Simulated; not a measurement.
# TiSi (model cell, started as CsCl type): a soft mode frozen in

Wanted: the energy along a soft mode of TiSi (model cell, started as CsCl type) and the structure at the end.

Calculated with an electronic-structure code; DFT PBEsol, scalar-relativistic, plane waves, PAW.

This is a report of a sequence of runs, with most program output left out.

The structure was built from a prototype and need not be the compound's stable phase.

## (1) The starting structure

The structure is cubic, space group Pm-3m (No. 221). The conventional cell has a = 3.079 Å, b = 3.079 Å, c = 3.079 Å, α = 90.00°, β = 90.00°, γ = 90.00°. Nearest to Ti lie 8 Si at 2.67 Å. Si has 8 Ti at 2.67 Å nearest. Farther neighbours are not listed.

As a file:

```cif
data_structure
_symmetry_space_group_name_H-M 'Pm-3m'
_symmetry_Int_Tables_number 221
_cell_length_a 3.0785
_cell_length_b 3.0785
_cell_length_c 3.0785
_cell_angle_alpha 90.000
_cell_angle_beta 90.000
_cell_angle_gamma 90.000
_cell_volume 29.18
loop_
_atom_site_label
_atom_site_type_symbol
_atom_site_symmetry_multiplicity
_atom_site_Wyckoff_symbol
_atom_site_fract_x
_atom_site_fract_y
_atom_site_fract_z
_atom_site_occupancy
Ti1 Ti 1 a 0.00000 0.00000 0.00000 1
Si1 Si 1 b 0.50000 0.50000 0.50000 1
```

## (2) The dispersion

The cell comes from relaxations at this level that are not shown. Stability and thermal properties need the whole zone. Linear response on a 4×4×4 q mesh gives force constants as far as a supercell of that size would.

input.yaml reads:

```yaml
crystal:
  lattice:
    - [3.0785452698, 0.0, 0.0]
    - [0.0, 3.0785452698, 0.0]
    - [0.0, 0.0, 3.0785452698]
  atoms:
    - { symbol: Ti, position: [0.0, 0.0, 0.0] }
    - { symbol: Si, position: [0.5, 0.5, 0.5] }
kpoints:
  mp_grid: { grid: [12, 12, 12] }
hamiltonian:
  xc: pbesol
scf:
  occupations: { method: methfessel_paxton, width: 0.15 }
output:
  eigenvalues: true
phonons:
  method: dfpt
  qmesh: [4, 4, 4]
  temperatures: { t_max: 1000, t_step: 50 }
  qpath:
    path:
      - [[0.0, 0.0, 0.0], [0.0, 0.5, 0.0], [0.5, 0.5, 0.0], [0.0, 0.0, 0.0], [0.5, 0.5, 0.5], [0.0, 0.5, 0.0]]
      - [[0.5, 0.5, 0.5], [0.5, 0.5, 0.0]]
    npoints: 10
```

Run with:

```console
dft run input.yaml --threads 4 --pin off --max-ram 7168MiB --backend cpu --events-out ev --progress --plain --runs-dir out
```

Run time: 2 min. Hardware: 4 threads of Arm Neoverse V2, shared host; peak memory 1.2 GiB.

Numbers from this step:

- volume per atom: 14.59 Å³
- gap on the k-mesh: 0 eV
- sum-rule residual before enforcement: 8.26e-6 eV/Å²
- lowest frequency on the path: -193.6 cm⁻¹
- point group: m-3m
- highest frequency on the path or at a solved wavevector: 304.8 cm⁻¹
- highest optical mode at the zone centre (no LO-TO term): 275.6 cm⁻¹
- lowest optical zone-centre mode: 275.6 cm⁻¹
- lowest mode on the q mesh (acoustic modes at Γ apart): -193.6 cm⁻¹

Frequencies (cm⁻¹) solved at each irreducible wavevector; negative means imaginary. Frequencies by wavevector, by row:

| q in reciprocal lattice units | star | mode 1 | mode 2 | mode 3 | mode 4 | mode 5 | mode 6 |
| --- | --- | --- | --- | --- | --- | --- | --- |
| 0 0 0 | 1 | 0 | 0 | 0 | 275.6 | 275.6 | 275.6 |
| 0 0 0.25 | 6 | -119.4 | -119.4 | -108 | 261.2 | 261.2 | 279 |
| 0 0 -0.5 | 3 | -114.3 | -114.3 | 167 | 181.8 | 188.5 | 188.5 |
| 0 0.25 0.25 | 12 | -193.6 | -56.3 | 148.6 | 182.6 | 253.7 | 301.2 |
| 0 0.25 -0.5 | 12 | -140.4 | -94.8 | 107.8 | 203.6 | 266.8 | 271.4 |
| 0 -0.5 -0.5 | 3 | -191.4 | -191.4 | 130.6 | 176 | 304.8 | 304.8 |
| 0.25 0.25 0.25 | 8 | -146 | -146 | 83.8 | 242.2 | 264.8 | 264.8 |
| 0.25 0.25 -0.5 | 12 | -127.2 | -111.7 | 128.7 | 175.9 | 265.8 | 274.1 |
| 0.25 -0.5 -0.5 | 6 | -110.2 | -110.2 | 158 | 173.7 | 256.5 | 256.5 |
| -0.5 -0.5 -0.5 | 1 | 80.9 | 80.9 | 80.9 | 164.6 | 164.6 | 164.6 |

Interpolated from a 4×4×4 q mesh. The phonon branches at the labelled points (cm⁻¹):

| point | branch 1 | branch 2 | branch 3 | branch 4 | branch 5 | branch 6 |
| --- | --- | --- | --- | --- | --- | --- |
| Γ | 0 | 0 | 0 | 276 | 276 | 276 |
| halfway | -119 | -119 | -108 | 261 | 261 | 279 |
| X | -114 | -114 | 167 | 182 | 188 | 188 |
| halfway | -140 | -95 | 108 | 204 | 267 | 271 |
| M | -191 | -191 | 131 | 176 | 305 | 305 |
| halfway | -194 | -56 | 149 | 183 | 254 | 301 |
| Γ | 0 | 0 | 0 | 276 | 276 | 276 |
| halfway | -146 | -146 | 84 | 242 | 265 | 265 |
| R | 81 | 81 | 81 | 165 | 165 | 165 |
| halfway | -127 | -112 | 129 | 176 | 266 | 274 |
| X | -114 | -114 | 167 | 182 | 188 | 188 |
| jump to R | 81 | 81 | 81 | 165 | 165 | 165 |
| halfway | -110 | -110 | 158 | 174 | 256 | 256 |
| M | -191 | -191 | 131 | 176 | 305 | 305 |

Symmetry leaves 10 wavevectors to solve. The lowest mode among them, the acoustic zeros apart, lies at q = (0, 0.25, 0.25) and is imaginary, 193.6i cm⁻¹, so the energy falls along it.

## (3) The mode frozen in, largest atomic shift 0 Å

The mode followed lies at q = (0, 0.25, 0.25) with frequency 193.6i cm⁻¹, the softest among the wavevectors solved. At small amplitude the distorted cell has space group no. 51 by a symmetry search on the positions. The undistorted cell that holds it gives the zero of energy on the same k mesh.

System of this step: TiSi (model cell, started as CsCl type). It takes space group Pm-3m (No. 221, cubic). The conventional cell has a = 3.079 Å, b = 3.079 Å, c = 3.079 Å, α = 90.00°, β = 90.00°, γ = 90.00°. Nearest to Ti lie 8 Si at 2.67 Å. Si has 8 Ti at 2.67 Å nearest. Farther neighbours are not listed.

input.yaml reads:

```yaml
crystal:
  lattice:
    - [3.0785452698, 0.0, 0.0]
    - [0.0, 3.0785452698, -3.0785452698]
    - [0.0, 6.1570905396, 6.1570905396]
  atoms:
    - { symbol: Ti, position: [0.0, 0.5, 0.25] }
    - { symbol: Ti, position: [0.0, 0.0, 0.5] }
    - { symbol: Ti, position: [0.0, 0.5, 0.75] }
    - { symbol: Ti, position: [0.0, 0.0, 0.0] }
    - { symbol: Si, position: [0.5, 0.0, 0.25] }
    - { symbol: Si, position: [0.5, 0.5, 0.5] }
    - { symbol: Si, position: [0.5, 0.0, 0.75] }
    - { symbol: Si, position: [0.5, 0.5, 0.0] }
kpoints:
  mp_grid: { grid: [10, 8, 4] }
hamiltonian:
  xc: pbesol
scf:
  occupations: { method: methfessel_paxton, width: 0.15 }
output:
  forces: true
  stress: true
  eigenvalues: true
```

It took 4.6 s on 4 threads; peak memory 0.63 GiB.

This step gave:

- pressure: 0.1289 GPa
- energy from the undistorted cell: 0 meV/atom

The run ends at a pressure of 0.13 GPa.

## (4) The mode frozen in, largest atomic shift 0.6 Å

The atoms are moved along the unstable eigenvector, the largest shift by 0.6 Å, with the cell fixed.

input.yaml, the sections that differ from step 3:

```yaml
crystal:
  lattice:
    - [3.0785452698, 0.0, 0.0]
    - [0.0, 3.0785452698, -3.0785452698]
    - [0.0, 6.1570905396, 6.1570905396]
  atoms:
    - { symbol: Ti, position: [0.0, 0.5, 0.25] }
    - { symbol: Ti, position: [0.0, -0.1271354108, 0.5] }
    - { symbol: Ti, position: [0.0, 0.5, 0.75] }
    - { symbol: Ti, position: [0.0, 0.1271354108, 0.0] }
    - { symbol: Si, position: [0.5, 0.0, 0.25] }
    - { symbol: Si, position: [0.5, 0.3621868345, 0.5] }
    - { symbol: Si, position: [0.5, 0.0, 0.75] }
    - { symbol: Si, position: [0.5, 0.6378131655, 0.0] }
# kpoints, hamiltonian, scf, output: as in step 3
```

It took 5.2 s on 4 threads; peak memory 0.64 GiB.

Numbers from this step:

```
pressure                         : -1.817 GPa
energy from the undistorted cell : -127.2 meV/atom
```

The energy, extrapolated to zero smearing, is -127.17 meV/atom against the undistorted cell.

The run ends at a pressure of -1.82 GPa, with forces up to 0.18 eV/Å.

## (5) Energy along the mode, all amplitudes (two of the runs are shown above)

An imaginary frequency means negative curvature, so the energy should fall and then rise again as anharmonic terms take over.

This step gave:

| Property | Result |
| --- | --- |
| depth at the lowest point sampled | 127.2 meV/atom |
| largest atomic shift at that point | 0.6 Å |

The energy from the parent by largest atomic shift:

| largest atomic shift (Å) | energy from the parent (meV/atom) |
| --- | --- |
| 0.000 | 0 |
| 0.040 | -1.78 |
| 0.080 | -7.03 |
| 0.140 | -20.1 |
| 0.220 | -42.8 |
| 0.320 | -72.7 |
| 0.450 | -106 |
| 0.600 | -127 |

Displacement at unit largest shift by atom:

| atom | x (Å) | y (Å) | z (Å) | size |
| --- | --- | --- | --- | --- |
| Ti1 | 0.000 | 0.000 | 0.000 | 0.000 |
| Ti2 | 0.000 | -0.652 | 0.652 | 0.922 |
| Ti3 | 0.000 | 0.000 | 0.000 | 0.000 |
| Ti4 | 0.000 | 0.652 | -0.652 | 0.922 |
| Si5 | 0.000 | 0.000 | 0.000 | 0.000 |
| Si6 | 0.000 | -0.707 | 0.707 | 1.000 |
| Si7 | 0.000 | 0.000 | 0.000 | 0.000 |
| Si8 | 0.000 | 0.707 | -0.707 | 1.000 |

The lowest of the steps tried is the last one, at 0.6 Å, 127 meV/atom below the parent; the bottom of the well need not coincide with a step.

## (6) Relaxing from the distorted cell

Starting from the lowest point found, all atoms and the cell are let go, so that strain and other modes of the same symmetry can join in.

Edit input.yaml of step 4 so:

```diff
@@ -24 +24,6 @@
   eigenvalues: true
+relax:
+  adjacent_minimum: "off"
+  f_tol: 0.002
+  max_steps: 120
+  cell: { stress_tol: 0.03 }
```

The job ended after 62 s (4 threads; peak memory 0.67 GiB).

The steps of the relaxation:

| step | energy less that of the first step (eV) | largest force component (eV/Å) | pressure (GPa) | volume (Å³) |
| --- | --- | --- | --- | --- |
| 1 | 0.0000 | 0.1258 | -1.82 | 116.71 |
| 2 | -0.2725 | 0.0920 | 0.05 | 114.03 |
| 3 | -0.5653 | 0.1027 | 0.38 | 112.74 |
| 4 | -0.4961 | 0.0857 | 1.32 | 111.76 |
| 5 | -0.6105 | 0.0040 | -0.97 | 113.53 |
| 6 | -0.6136 | 0.0047 | -0.17 | 112.88 |
| 7 | -0.6137 | 0.0002 | 0.00 | 112.75 |
| 8 | -0.6137 | 0.0003 | 0.00 | 112.74 |
| 9* | -0.6152 | 0.0004 | 0.05 | 112.74 |
| 10 | -0.6152 | 0.0002 | 0.00 | 112.77 |
| 11* | -0.6152 | 0.0002 | 0.00 | 112.77 |

Relaxation steps marked * repeat the geometry before them on a plane-wave basis chosen anew for their cell, so energy and pressure can jump there. Relaxation step 4 was tried and not accepted.

Forces are held to the 8 operations that the run works with; a distortion that breaks them can't arise in this run.

| cell as run | before | after | change |
| --- | --- | --- | --- |
| a (Å) | 3.079 | 2.722 | -11.6 % |
| b (Å) | 4.354 | 4.626 | +6.3 % |
| c (Å) | 8.707 | 8.956 | +2.9 % |
| volume (Å³/atom) | 14.59 | 14.10 | -3.4 % |

The atoms that moved most (Å, as changes of fractional coordinates times the final cell):

| atom | dx | dy | dz | length |
| --- | --- | --- | --- | --- |
| Ti2 | 0.000 | -0.109 | 0.109 | 0.154 |
| Ti4 | 0.000 | 0.109 | -0.109 | 0.154 |
| Si8 | 0.000 | 0.081 | -0.081 | 0.114 |
| Si6 | 0.000 | -0.081 | 0.081 | 0.114 |

This step gave:

```yaml
pressure: -4.09e-4 GPa
volume_per_atom: 14.10 Å³
```

The distorted start has space group Pmma; the relaxation ends in Pmma.

## (7) Modes of the new phase, k-mesh 10×8×4

A relaxed structure may still be a saddle point, so its zone-centre modes are computed. No field response is asked, since the mesh shows no gap.

input.yaml reads:

```yaml
crystal:
  lattice:
    - [2.7218302933, 0.0, 0.0]
    - [0.0, 3.2713226769, -3.2713226769]
    - [0.0, 6.332764718, 6.332764718]
  atoms:
    - { symbol: Ti, position: [0.0, 0.5, 0.25] }
    - { symbol: Ti, position: [0.0, -0.1604728824, 0.5] }
    - { symbol: Ti, position: [0.0, 0.5, 0.75] }
    - { symbol: Ti, position: [0.0, 0.1604728824, 0.0] }
    - { symbol: Si, position: [0.5, 0.0, 0.25] }
    - { symbol: Si, position: [0.5, 0.337533422, 0.5] }
    - { symbol: Si, position: [0.5, 0.0, 0.75] }
    - { symbol: Si, position: [0.5, 0.662466578, 0.0] }
kpoints:
  mp_grid: { grid: [10, 8, 4] }
hamiltonian:
  xc: pbesol
scf:
  occupations: { method: methfessel_paxton, width: 0.15 }
output:
  eigenvalues: true
phonons:
  method: dfpt
```

Elapsed: 2.1 min, on 4 threads; peak memory 2 GiB.

Numbers from this step:

```
sum-rule residual before enforcement                    : 3.15e-5 eV/Å²
point group                                             : mmm
highest optical mode at the zone centre (no LO-TO term) : 382.6 cm⁻¹
lowest optical zone-centre mode                         : -128.7 cm⁻¹
```

Patterns of degenerate modes are one choice out of their space. Modes at Γ, with each element's share of the kinetic energy (negative means imaginary):

| mode | frequency (cm⁻¹) | symmetry | Ti % | Si % |
| --- | --- | --- | --- | --- |
| 1 | -128.7 | B3u | 65 | 35 |
| 2 | 0.0 | acoustic | 63 | 37 |
| 3 | 0.0 | acoustic | 63 | 37 |
| 4 | 0.0 | acoustic | 63 | 37 |
| 5 | 27.2 | B3g | 90 | 10 |
| 6 | 71.4 | Au | 82 | 18 |
| 7 | 91.5 | B2u | 100 | 0 |
| 8 | 110.0 | B1u | 67 | 33 |
| 9 | 127.0 | Ag | 64 | 36 |
| 10 | 194.9 | B3u | 49 | 51 |
| 11 | 202.8 | B2g | 96 | 4 |
| 12 | 215.7 | B2u | 7 | 93 |
| 13 | 224.6 | B3g | 10 | 90 |
| 14 | 225.9 | Au | 18 | 82 |
| 15 | 231.5 | B1u | 50 | 50 |
| 16 | 233.4 | B2u | 31 | 69 |
| 17 | 236.4 | B3u | 37 | 63 |
| 18 | 243.5 | B1u | 55 | 45 |
| 19 | 259.6 | B2g | 4 | 96 |
| 20 | 326.0 | B3u | 40 | 60 |
| 21 | 343.4 | B1u | 28 | 72 |
| 22 | 352.5 | B1u | 37 | 63 |
| 23 | 356.0 | Ag | 36 | 64 |
| 24 | 382.6 | B3u | 46 | 54 |

Displacements in mode 1 (-128.7 cm⁻¹), the largest set to 1:
```
Ti1  0.00 -0.39  1.00
Ti2  0.00 -0.32 -0.32
Ti3  0.00  1.00 -0.39
Ti4  0.00 -0.32 -0.32
Si5  0.00 -0.92  0.10
Si6  0.00  0.43  0.43
Si7  0.00  0.10 -0.92
Si8  0.00  0.43  0.43
```

Displacements in mode 14 (225.9 cm⁻¹), the largest set to 1:
```
Ti1 -0.36  0.00  0.00
Ti2  0.00  0.00  0.00
Ti3  0.36  0.00  0.00
Ti4  0.00  0.00  0.00
Si5  1.00  0.00  0.00
Si6  0.00  0.00  0.00
Si7 -1.00  0.00  0.00
Si8  0.00  0.00  0.00
```

Before it was imposed, the acoustic sum rule was missed by 3.1e-5 eV/Å². Small misses are needed for a sound result but don't prove that mesh and cutoff are converged. The lowest optical mode is imaginary, 128.7i cm⁻¹, so the energy falls along it.

## (8) What came out

| Item | Value |
| --- | --- |
| unstable mode of the parent | q = (0, 0.25, 0.25), 194i cm⁻¹ |
| depth at the lowest point sampled | 127 meV/atom |
| largest atomic shift at that point | 0.6 Å |
| space group reached (within 0.01 Å) | Pmma |
| energy gained over the parent (first relaxation, on the mesh of the frozen mode) | 204 meV/atom |
| volume per atom, phase reached | 14.1 Å³ |
| lowest optical zone-centre mode, phase reached | -129 cm⁻¹ |
| highest optical mode at the zone centre (no LO-TO term), phase reached | 383 cm⁻¹ |

In words: Along this mode the structure falls into Pmma, 204 meV/atom below the parent. At the parent's cell the well is 127.2 meV/atom deep on the steps tried, with its lowest point at a shift of 0.6 Å. That is the last step tried, so the steps alone don't bracket the bottom of the well. Relaxing atoms and cell changes the gain by +77.01 meV/atom against the lowest step (energies at zero smearing). The new phase still has an imaginary mode at the zone centre of its cell, so it is a saddle point on the way to a lower structure. Of the 4 patterns followed to their end from this parent, this one ends 66.0 meV/atom above the lowest, Cmmm. Each path keeps the symmetry of its pattern, so a lower phase may lie along a pattern not tried. With no gap, or one that is small against the smearing, the frequencies hang on the k mesh and the smearing, most of all near Kohn anomalies. The starting cell was built on a prototype and not taken from a measurement, so the phase need not exist.

[Logs are printed without paths, hosts, clocks, repeated set-up lines and the standing remarks that a program may print on its own settings, such as how far it seeks lower states.]

[Hosts, paths, dates, database ids (printed as entryN), source tags and the programs' standing remarks are cut or masked in the printed files.]
